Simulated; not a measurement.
Records of electronic-structure calculations.

**How much does W in Au(111), 2x2 scatter?**

The cell holds 44 atoms: 43 Au and 1 W. Its edges and angles: a = 5.768 Å, b = 5.768 Å, c = 25.954 Å, α = 86.8°, β = 93.2°, γ = 120.0°. It derives from Au. Regions: lead, 24 atoms (24 Au); scattering region, 20 atoms (19 Au and 1 W). The structure is stacked along c, and the current runs across the ab planes.

| Property | Result |
| --- | --- |
| method | plane-wave DFT, PBE, PAW files; relaxation with the lead's layers held (and 2 further levels or steps) |
| program | unnamed code |
| settings of one run | cutoff 420 eV, 5×5×1 k-mesh, Fermi-Dirac occupations, smearing width 0.1 eV, face Au(111), defect W, site substitutional, lateral cell 2x2 |
| cost | 3 runs, 13 min in all on 8 threads of Arm Neoverse V1, shared host (the runs of this entry) |
| notes | This run has no spin polarisation although its electron count is odd. Spin-orbit coupling is left out, which matters for Au and W. |
| share of channels that pass, rigid | 0.369 |
| area resistance, rigid | 1.99 fΩ m² |
| resistivity per at.% from the area resistance, times 3/4, rigid | 25.4 µΩ cm |
| share of channels that pass, relaxed | 0.364 |
| area resistance, relaxed | 2.03 fΩ m² |
| resistivity per at.% from the area resistance, times 3/4, relaxed | 25.9 µΩ cm |

The plane of defects adds 2.0 fΩ m². Scaled to one atomic per cent that is 34 µΩ cm as it stands and 26 with the factor 3/4 for isotropic scattering on a spherical Fermi surface; with the reflection in place of the resistance taken as linear in the density it would be 9.4. These are rough estimates of the dilute value, not bounds. One W in each 2x2 cell reflects 64 % of the lead's channels.

[Hosts, paths, dates, database ids (printed as entryN), source tags and the programs' standing remarks are cut or masked in the printed files.]
